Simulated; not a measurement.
Records of electronic-structure calculations.

```xyz
9
Lattice="3.890 0.000 0.000 0.000 3.890 0.000 0.000 0.000 25.323" Properties=species:S:1:pos:R:3 subject="Simulated STM of Pd(100)-c(2x2)-S, top site" method="plane-wave DFT, PBE, built-in PAW; Tersoff-Hamann images (and 3 further levels or steps)" program="unnamed code" settings_of_one_run="cutoff 420 eV, 16×16×1 k-mesh, Fermi-Dirac occupations, smearing width 0.05 eV, surface Pd(100)-c(2x2)-S, top site, biases (-0.3, -1, -2, 0.3, 1, 2) V, heights (3, 4.5) Å, PAW set soft 2" cost="6 runs, 10 min in all on 4 threads of Arm Neoverse V1, shared host (the runs of this entry)" notes="The program’s warnings: xc potential rough in thin density. The in-plane cell was held at the value typed in, not relaxed. Spin-orbit coupling is left out, which matters for the bands of elements this heavy." work_function="5.45 eV" filled_states_sample_bias_minus_0p3_v_setpoint_the_mean_density_at_3_a="corrugation 0.33 Å, highest over S" filled_states_sample_bias_minus_0p3_v_setpoint_the_mean_density_at_4p5_a="corrugation 0.13 Å, highest over S" filled_states_sample_bias_minus_1_v_setpoint_the_mean_density_at_3_a="corrugation 0.33 Å, highest over S" filled_states_sample_bias_minus_1_v_setpoint_the_mean_density_at_4p5_a="corrugation 0.14 Å, highest over S" filled_states_sample_bias_minus_2_v_setpoint_the_mean_density_at_3_a="corrugation 0.24 Å, highest over S" filled_states_sample_bias_minus_2_v_setpoint_the_mean_density_at_4p5_a="corrugation 0.071 Å, highest over S" empty_states_sample_bias_plus_0p3_v_setpoint_the_mean_density_at_3_a="corrugation 0.41 Å, highest over S" empty_states_sample_bias_plus_0p3_v_setpoint_the_mean_density_at_4p5_a="corrugation 0.19 Å, highest over S" empty_states_sample_bias_plus_1_v_setpoint_the_mean_density_at_3_a="corrugation 0.71 Å, highest over S" empty_states_sample_bias_plus_1_v_setpoint_the_mean_density_at_4p5_a="corrugation 0.40 Å, highest over S" empty_states_sample_bias_plus_2_v_setpoint_the_mean_density_at_3_a="corrugation 0.76 Å, highest over S" empty_states_sample_bias_plus_2_v_setpoint_the_mean_density_at_4p5_a="corrugation 0.38 Å, highest over S"
Pd    0.000    1.945    8.500
Pd    1.945    0.000    8.500
Pd    0.000    0.000   10.445
Pd    1.945    1.945   10.445
Pd    0.000    1.945   12.453
Pd    1.945    0.000   12.453
Pd    0.000    0.000   14.325
Pd    1.945    1.945   15.698
S     0.000    0.000   16.475
```

[Logs are printed without paths, hosts, clocks, repeated set-up lines and the standing remarks that a program may print on its own settings, such as how far it seeks lower states.]

[Hosts, paths, dates, database ids (printed as entryN), source tags and the programs' standing remarks are cut or masked in the printed files.]
